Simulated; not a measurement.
# From contact to tunnelling in a linear Sb chain, part 2 of 5

Aim: how does the conductance of a linear Sb chain fall as one bond is opened?

DFT PBE, plane waves, PAW; relaxation of a chain's period (the session's first sound run).

So far. Step 2 (The relaxed wire): The cell's length comes to 2.736 Å with no moment.

## (3) Bands of the perfect wire

This step: DFT PBE, plane waves, PAW; channels and complex bands of a perfect chain.

At the relaxed period the Bloch states of the perfect chain are found at each energy: those that move forward count the open channels, and those that decay describe how a disturbance dies away inside the wire itself. An energy step of 0.035 eV is under the 0.039 eV that the program asks for its thermal average at 300 K.

Input file input.yaml:

```yaml
crystal:
  lattice:
    - [7.5, 0.0, 0.0]
    - [0.0, 7.5, 0.0]
    - [0.0, 0.0, 2.7359192803]
  atoms:
    - { symbol: Sb, position: [0.5, 0.5, 0.0] }
kpoints:
  mp_grid: { grid: [1, 1, 30] }
scf:
  occupations: { method: fermi_dirac, width: 0.05 }
hamiltonian:
  xc: pbe
output:
  transmission:
    e_range: [-2, 2]
    de: 0.035
    kmesh: [1, 1]
    reduced_basis: true
    leads: [[0, 0]]
```

The run is started by

```bash
$ dft run input.yaml --threads 4 --pin off --max-ram 8192MiB --backend cpu --events-out ev --progress --plain --runs-dir out
```

Numbers of over 12 decimals in the logs are rounded to 6 here.

Log:

```text
[...]
Crystal: 1 atoms, lattice volume = 153.895 Å³
Basis set: ecut = 420 eV, 3057 PW (Γ)
Bands: 12, of which v1, the nominal top of the filled ones, is band 8 counted from 1 (7 counted from 0)
Symmetry: 16 space group operations
[...]
k-points: 16 of 30
[...]
SCF iter   1: F=—  HF=-6483.326384 eV  |F-HF|=—  |Δ(HF+E_count)|=         —  Δρ=1.80e-3  dr2=9.67e-3  ethr=1.77e-3  ⟨swp⟩=6.4  Hψ=1384  notcnv=0
[...]
SCF iter   6: F=-6483.322953 eV  HF=-6483.322953 eV  |F-HF|=2.29e-10  |Δ(HF+E_count)|=   2.24e-8  Δρ=3.56e-7  dr2=1.66e-10  ethr=5.41e-10  ⟨swp⟩=3.1  Hψ=865  notcnv=0
SCF 1 converged in 6 iterations: F = -6483.322953 eV  dr2 = 1.66e-10
[...]
transmission: 4 of 24 steps passed
transmission: 8 of 24 steps passed
[...]
transmission: 24 of 24 steps passed
SCF converged after 6 iterations
Free energy (F): -6483.322953 eV
[...]
Internal energy: -6483.319641 eV  (E = F + TS)
E sigma→0 (E₀):  -6483.321297 eV
Entropy (-TS):   -0.003312 eV (-3.312 meV/atom)
Fermi energy:    -2.002983 eV
[...]
--- Band table (eV; the first three rows and the last of 16) ---
  k-point 0: bands = [... 4 lower, -30.6011, -12.3146, -3.6455, -3.6455, 1.2831, 2.6866, 3.9032, 4.5979]
  k-point 1: bands = [... 4 lower, -30.6031, -12.2920, -3.6216, -3.6216, 1.3046, 2.7084, 3.9246, 4.6203]
  k-point 2: bands = [... 4 lower, -30.6088, -12.2241, -3.5499, -3.5499, 1.3692, 2.7740, 3.9886, 4.6876]
  k-point 15: bands = [... 4 lower, -30.4899, -7.6484, -6.0399, 0.0154, 0.0154, 4.2545, 4.2545, 6.1295]
--- Transmission ---
  basis      : 497 plane waves across, 4 finite elements along
  points     : 1, standing for a mesh of 1 x 1
  filling    : by the input's occupations and mesh, since the crystals that have channels conduct as metals do. If one of these is a semiconductor, that mesh has misplaced its level
  energies   : 115 from -2.000000 to 1.990000 eV about the Fermi level, 0.035000 eV apart; the leads are filled to 0.000000 eV, and channels, transmission and decay are at -0.005000 eV
  crystal 0  : Sb1, at the sites [0, 0], period 2.7359 Å: whole cells are its period
    offset         : up to 0.0000 Å between an atom of the period and one for which it stands
    filled         : 12.3 meV under the level at which it is neutral
    channels       : 3.000000e0 a spin
    conductance    : 4.1323e14 S/m² at 300 K; may be off by some 0.0 % by where its bands' edges are placed, 0.0 % from the distance to neutral
```

Run time: 9.8 s. Hardware: 4 threads of Arm Neoverse V1, shared host; peak memory 0.47 GiB; 35 s of CPU time.

In the SCF lines HF is the Harris–Foulkes energy and dr2 the Hartree energy of the density residual, in eV; the loop may stop once dr2 is under the threshold and the program's other checks hold. Hψ counts applications of the Hamiltonian.

Numbers from this step:

```
energy at zero smearing                                  : -6483.3213 eV
channels at the energy nearest the Fermi level, one spin : 3
conductance of the lead as this run defines it           : 3.000 G₀
band gap                                                 : 0 eV
```

Open channels of the lead, one spin against energy, zero at the Fermi level:

```
energy (eV)  open channels of the lead, one spin
      -2.00                                    1
      -1.90                                    1
      -1.79                                    1
      -1.69                                    1
      -1.58                                    3
      -1.48                                    3
      -1.37                                    3
      -1.23                                    3
      -1.12                                    3
      -1.02                                    3
      -0.92                                    3
      -0.81                                    3
      -0.70                                    3
      -0.60                                    3
      -0.49                                    3
      -0.39                                    3
      -0.28                                    3
      -0.18                                    3
      -0.07                                    3
      -0.01                                    3
       0.07                                    3
       0.17                                    3
       0.28                                    3
       0.38                                    3
       0.48                                    3
       0.59                                    3
       0.69                                    3
       0.80                                    3
       0.91                                    3
       1.01                                    3
       1.11                                    3
       1.22                                    3
       1.36                                    3
       1.47                                    3
       1.57                                    3
       1.68                                    3
       1.78                                    3
       1.89                                    3
       1.99                                    3
```

The slowest values at each energy, most degenerate partners merged, listed up to 1.5 1/Å. Table of Im kz of the slowest decaying states by energy, zero at the Fermi level:

```
energy (eV)  decay 1 (Å⁻¹)  decay 2 (Å⁻¹)  decay 3 (Å⁻¹)  decay 4 (Å⁻¹)
     -2.000          0.294           1.19           1.34           1.46
     -1.790          0.189           1.17           1.32           1.45
     -1.615           1.15           1.30           1.43           1.44
     -1.405           1.12           1.28           1.41           1.42
     -1.195           1.10           1.26           1.40           1.40
     -0.985           1.07           1.23           1.38           1.38
     -0.810           1.05           1.21           1.36           1.36
     -0.600           1.02           1.19           1.34           1.34
     -0.390          0.995           1.17           1.31           1.32
     -0.215          0.971           1.15           1.30           1.31
     -0.005          0.942           1.12           1.27           1.29
      0.205          0.911           1.10           1.25           1.27
      0.415          0.880           1.07           1.23           1.25
      0.590          0.852           1.05           1.21           1.23
      0.800          0.818           1.02           1.18           1.21
      1.010          0.783          0.993           1.16           1.19
      1.185          0.752          0.969           1.14           1.17
      1.395          0.714          0.940           1.11           1.15
      1.605          0.673          0.909           1.09           1.13
      1.815          0.630          0.878           1.06           1.10
```

By hand: the program gives 4.1323 × 10^14 S/m² over the cell's cross-section of 56.25 Å² = 5.625 × 10^-19 m², so one cell conducts 2.324 × 10^-4 S. Divided by G0 = 2e²/h = 7.748 × 10^-5 S this is 3.00 G0, a resistance of 4.30 kΩ.

At the computed energy nearest the Fermi level there are 3 channels a spin, and the thermal average gives 3.00 G₀.

## (4) Transmission between the leads, stretch of the bond -0.2 Å

This step: DFT PBE, plane waves, PAW; transmission of a junction in a chain.

System of this step: linear Sb chain. The cell holds 12 atoms: 12 Sb. Cell: a = 7.500 Å, b = 7.500 Å, c = 32.631 Å, α = 90.0°, β = 90.0°, γ = 90.0°. Vacuum lies along a and b. The structure's axis is c.

The cell is now read as a scatterer between two semi-infinite leads, named by two sites one period apart. The scattering states in its self-consistent potential are matched to the leads' states at each energy. One point across is taken, as for a wire in vacuum.

Input file input.yaml:

```yaml
crystal:
  lattice:
    - [7.5, 0.0, 0.0]
    - [0.0, 7.5, 0.0]
    - [0.0, 0.0, 32.6310313635]
  atoms:
    - { symbol: Sb, position: [0.5, 0.5, 0.0] }
    - { symbol: Sb, position: [0.5, 0.5, 0.083844095] }
    - { symbol: Sb, position: [0.5, 0.5, 0.167688189] }
    - { symbol: Sb, position: [0.5, 0.5, 0.251532284] }
    - { symbol: Sb, position: [0.5, 0.5, 0.335376378] }
    - { symbol: Sb, position: [0.5, 0.5, 0.419220473] }
    - { symbol: Sb, position: [0.5, 0.5, 0.496935432] }
    - { symbol: Sb, position: [0.5, 0.5, 0.580779527] }
    - { symbol: Sb, position: [0.5, 0.5, 0.664623622] }
    - { symbol: Sb, position: [0.5, 0.5, 0.748467716] }
    - { symbol: Sb, position: [0.5, 0.5, 0.832311811] }
    - { symbol: Sb, position: [0.5, 0.5, 0.916155905] }
kpoints:
  mp_grid: { grid: [1, 1, 4] }
scf:
  occupations: { method: fermi_dirac, width: 0.05 }
hamiltonian:
  xc: pbe
output:
  transmission:
    e_range: [-2, 2]
    de: 0.035
    kmesh: [1, 1]
    reduced_basis: true
    leads: [[11, 0]]
  dos: { projected: true, e_range: [-4, 3] }
  write_potential: true
  write_density: true
  volumetric_format: npy
```

Log:

```text
[...]
Crystal: 12 atoms, lattice volume = 1835.496 Å³
Basis set: ecut = 420 eV, 35861 PW (Γ)
Bands: 108, of which v1, the nominal top of the filled ones, is band 90 counted from 1 (89 counted from 0)
Symmetry: 16 space group operations
[...]
k-points: 3 of 4
[...]
SCF iter   1: F=—  HF=-77799.759410 eV  |F-HF|=—  |Δ(HF+E_count)|=         —  Δρ=2.13e-3  dr2=1.87e-1  ethr=1.77e-3  ⟨swp⟩=6.3  Hψ=1170  notcnv=0  defer=6
[...]
SCF iter   8: F=-77799.706213 eV  HF=-77799.706213 eV  |F-HF|=2.71e-9  |Δ(HF+E_count)|=   3.97e-9  Δρ=5.04e-7  dr2=7.20e-9  ethr=5.56e-11  ⟨swp⟩=11.7  Hψ=996  notcnv=0
SCF 1 converged in 8 iterations: F = -77799.706213 eV  dr2 = 7.20e-9
[...]
transmission: 41 of 246 steps passed
transmission: 82 of 246 steps passed
[...]
transmission: 246 of 246 steps passed
WARN: The output density's exchange-correlation potential varies sharply where the density is thin. Do not read a vacuum level from v_tot or v_xc, or from such a field of the output density. On a cell that repeats whose density bears no net charge and no dipole along the vacuum's axis use v_es (v_loc + v_h of the components); under efield.dipole_correction with no amplitude use v_es + v_field, which holds any externa [...]
SCF converged after 8 iterations
Free energy (F): -77799.706213 eV
[...]
Internal energy: -77799.631299 eV  (E = F + TS)
E sigma→0 (E₀):  -77799.668756 eV
Entropy (-TS):   -0.074914 eV (-6.243 meV/atom)
Fermi energy:    -1.959374 eV
[...]
--- Band table (eV) ---
  k-point 0: bands = [... 86 lower, -2.3811, -2.3811, -2.3208, -2.3208, -2.2873, -1.4561, -1.4561, -1.3914, ... 14 higher]
  k-point 1: bands = [... 86 lower, -2.5523, -2.5523, -2.1349, -2.1349, -1.7187, -1.6705, -1.6705, -1.1727, ... 14 higher]
  k-point 2: bands = [... 86 lower, -2.7029, -2.7029, -1.9309, -1.9309, -1.8850, -1.8850, -1.1394, -1.0093, ... 14 higher]
--- Transmission ---
  basis      : 497 plane waves across, 41 finite elements along
  points     : 1, standing for a mesh of 1 x 1
[...]
crystal 0  : Sb1, at the sites [11, 0], period 2.7359 Å, over 32.83 Å; its Hamiltonian steps by up to 17.9 meV
[...]
filled         : 15.5 meV over the level at which it is neutral
    channels       : 3.000000e0 a spin
[...]
junction   : crystal 0 to crystal 0, -0.67 to 29.23 Å
    transmission   : 2.930277e0 a spin
    error estimate : 4.159674e-4 a spin from the reduction of the transverse basis, at the most 2.041751e-3 at -1.475000 eV
    conductance    : 4.0357e14 S/m² at 300 K (4.0356e14 on every other energy)
    error estimate : 0.0 % from the energy spacing and 0.0 % from band edges of the leads and from resonances (wavevectors taken as independent; lower de), 0.0 % from the reduction of the transverse basis, 0.0 % from the steps of its leads' Hamiltonians or their offsets (lay more layers), 0.0 % from the distance to neutral
    resistance     : 5.8001e-5 Ω µm² beyond half of each lead's own
```

Wall time 44 s (4 threads); peak memory 3 GiB; 2.7 min of CPU time.

This step gave:

```yaml
energy_at_zero_smearing: -77799.6688 eV
transmission_at_the_energy_nearest_the_fermi_level_one_spin: 2.930
step_of_the_lead_s_hamiltonian: 17.9 meV
conductance_of_the_junction: 2.930 G₀
```

Transmission, one spin against energy, zero at the Fermi level:

```
energy (eV)  transmission, one spin
     -2.000                   0.975
     -1.895                   0.975
     -1.790                   0.976
     -1.685                   0.976
     -1.615                    1.74
     -1.510                    2.25
     -1.405                    2.47
     -1.300                    2.60
     -1.195                    2.68
     -1.090                    2.71
     -0.985                    2.73
     -0.915                    2.74
     -0.810                    2.76
     -0.705                    2.78
     -0.600                    2.81
     -0.495                    2.85
     -0.390                    2.88
     -0.285                    2.90
     -0.215                    2.91
     -0.110                    2.93
     -0.005                    2.93
      0.030                    2.93
      0.100                    2.93
      0.205                    2.92
      0.310                    2.91
      0.415                    2.91
      0.485                    2.90
      0.590                    2.89
      0.695                    2.89
      0.800                    2.88
      0.905                    2.88
      1.010                    2.88
      1.115                    2.88
      1.185                    2.88
      1.290                    2.87
      1.395                    2.86
      1.500                    2.84
      1.605                    2.81
      1.710                    2.77
      1.815                    2.69
      1.885                    2.57
```

Table of open channels of the lead, one spin by energy, zero at the Fermi level:

```
energy (eV)  open channels of the lead, one spin
     -2.000                                    1
     -1.895                                    1
     -1.790                                    1
     -1.685                                    1
     -1.615                                    3
     -1.510                                    3
     -1.405                                    3
     -1.300                                    3
     -1.195                                    3
     -1.090                                    3
     -0.985                                    3
     -0.915                                    3
     -0.810                                    3
     -0.705                                    3
     -0.600                                    3
     -0.495                                    3
     -0.390                                    3
     -0.285                                    3
     -0.215                                    3
     -0.110                                    3
     -0.005                                    3
      0.100                                    3
      0.205                                    3
      0.310                                    3
      0.415                                    3
      0.485                                    3
      0.590                                    3
      0.695                                    3
      0.800                                    3
      0.905                                    3
      1.010                                    3
      1.115                                    3
      1.185                                    3
      1.290                                    3
      1.395                                    3
      1.500                                    3
      1.605                                    3
      1.710                                    3
      1.815                                    3
      1.885                                    3
```

Projected DOS an atom over height of the atomic layer and energy from the Fermi level. Layers: Sb Sb Sb Sb Sb Sb Sb Sb Sb Sb Sb Sb (hydrogen named only where alone); broadened by a Gaussian of 0.15 eV, since few k-points sample the long cell.

Values in states/eV, 22 rows by 12 columns, each cell a mean:
```
0.74 0.99 1.15 0.92 0.73 0.74 0.74 0.73 0.92 1.15 0.99 0.74
0.68 0.76 0.93 0.82 0.67 0.63 0.63 0.67 0.82 0.93 0.76 0.68
0.91 0.57 0.78 0.93 0.75 0.63 0.63 0.75 0.93 0.78 0.57 0.91
0.88 0.69 0.77 0.95 0.72 0.70 0.70 0.72 0.95 0.77 0.69 0.88
0.71 1.03 0.61 0.86 0.93 0.63 0.63 0.93 0.86 0.61 1.03 0.71
0.79 0.98 0.73 0.88 0.94 0.69 0.69 0.94 0.88 0.73 0.98 0.79
0.92 0.84 1.03 0.72 1.13 0.69 0.69 1.13 0.72 1.03 0.84 0.92
0.94 0.82 1.05 0.74 1.10 0.70 0.70 1.10 0.74 1.05 0.82 0.94
1.08 0.94 1.19 0.83 1.27 0.75 0.75 1.27 0.83 1.19 0.94 1.08
1.08 1.39 0.90 1.26 1.31 0.80 0.80 1.31 1.26 0.90 1.39 1.08
1.49 1.32 1.20 1.81 1.37 0.89 0.89 1.37 1.81 1.20 1.32 1.49
1.88 1.84 2.14 2.16 1.26 1.07 1.07 1.26 2.16 2.14 1.84 1.88
2.14 2.23 2.09 1.73 1.51 2.42 2.42 1.51 1.73 2.09 2.23 2.14
0.66 0.67 0.65 0.73 1.17 2.40 2.40 1.17 0.73 0.65 0.67 0.66
0.16 0.19 0.21 0.24 0.31 0.51 0.51 0.31 0.24 0.21 0.19 0.16
0.13 0.17 0.20 0.19 0.16 0.14 0.14 0.16 0.19 0.20 0.17 0.13
0.13 0.14 0.15 0.14 0.13 0.11 0.11 0.13 0.14 0.15 0.14 0.13
0.20 0.17 0.13 0.12 0.15 0.17 0.17 0.15 0.12 0.13 0.17 0.20
0.24 0.21 0.18 0.16 0.17 0.18 0.18 0.17 0.16 0.18 0.21 0.24
0.25 0.23 0.20 0.17 0.15 0.13 0.13 0.15 0.17 0.20 0.23 0.25
0.17 0.17 0.17 0.18 0.18 0.18 0.18 0.18 0.18 0.17 0.17 0.17
0.18 0.19 0.23 0.27 0.32 0.32 0.32 0.32 0.27 0.23 0.19 0.18
```
Columns: height of the atomic layer (Å) from 5.4e-9 to 29.9; rows upwards: energy from the Fermi level (eV) from -3.98 to 1.47.

By hand: the program gives 4.0357 × 10^14 S/m² over the cell's cross-section of 56.25 Å² = 5.625 × 10^-19 m², so one cell conducts 2.270 × 10^-4 S. Divided by G0 = 2e²/h = 7.748 × 10^-5 S this is 2.93 G0, a resistance of 4.41 kΩ.

The conductance is 2.93 G₀, with 3 channels a spin open in the lead. The lead's Hamiltonian steps by 17.9 meV, which the program lets pass, though it counts in the error estimate.

[end of part 2 of 5]

[Logs are printed without paths, hosts, clocks, repeated set-up lines and the standing remarks that a program may print on its own settings, such as how far it seeks lower states.]

[Hosts, paths, dates, database ids (printed as entryN), source tags and the programs' standing remarks are cut or masked in the printed files.]
